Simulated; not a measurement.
Computed results, one entry a study.

```
! title: The puckered SnSe bilayer (AB) between two gates
! method: plane-wave DFT, PBE-D3(BJ), built-in PAW (and 1 further level or step)
! program: unnamed code
! settings of one run: cutoff 420 eV, 16×18×1 k-mesh, Fermi-Dirac occupations, smearing width 0.02585 eV, 2 layers, stack puckered SnSe bilayer (AB), gates two, opposite, displacement field 0, distance from the layer to a gate 6 Å
! cost: 8 runs, 87 min in all on 4 threads of Arm Neoverse N1, shared host (the runs of this entry)
! notes: The program’s warnings: xc potential rough in thin density. Spin-orbit coupling is left out, which matters for the bands of elements this heavy.
! gap with uncharged gates: 0.893 eV
! electrostatic distance between the gates: 9.73 Å
! geometric distance between the gates: 20.7 Å
! gap at 4.34 V/nm: 0.864 eV
CELL_PARAMETERS angstrom
4.39204 0.00000 0.00000
0.00000 4.24053 0.00000
0.00000 0.00000 47.26280
ATOMIC_POSITIONS crystal
Sn 0.03197 0.00000 0.40836
Se 0.46628 0.50000 0.41282
Se 0.96764 0.00000 0.46575
Sn 0.53412 0.50000 0.47040
Sn 0.03412 0.50000 0.52960
Se 0.46764 0.00000 0.53425
Se 0.96628 0.50000 0.58718
Sn 0.53197 0.00000 0.59164
```

[Logs are printed without paths, hosts, clocks, repeated set-up lines and the standing remarks that a program may print on its own settings, such as how far it seeks lower states.]

[Hosts, paths, dates, database ids (printed as entryN), source tags and the programs' standing remarks are cut or masked in the printed files.]

[Maps of the electrostatic potential energy from the program leave out the sawtooth potential of an applied field or a dipole correction, so their vacuum need not be flat; planar profiles and work functions include it.]
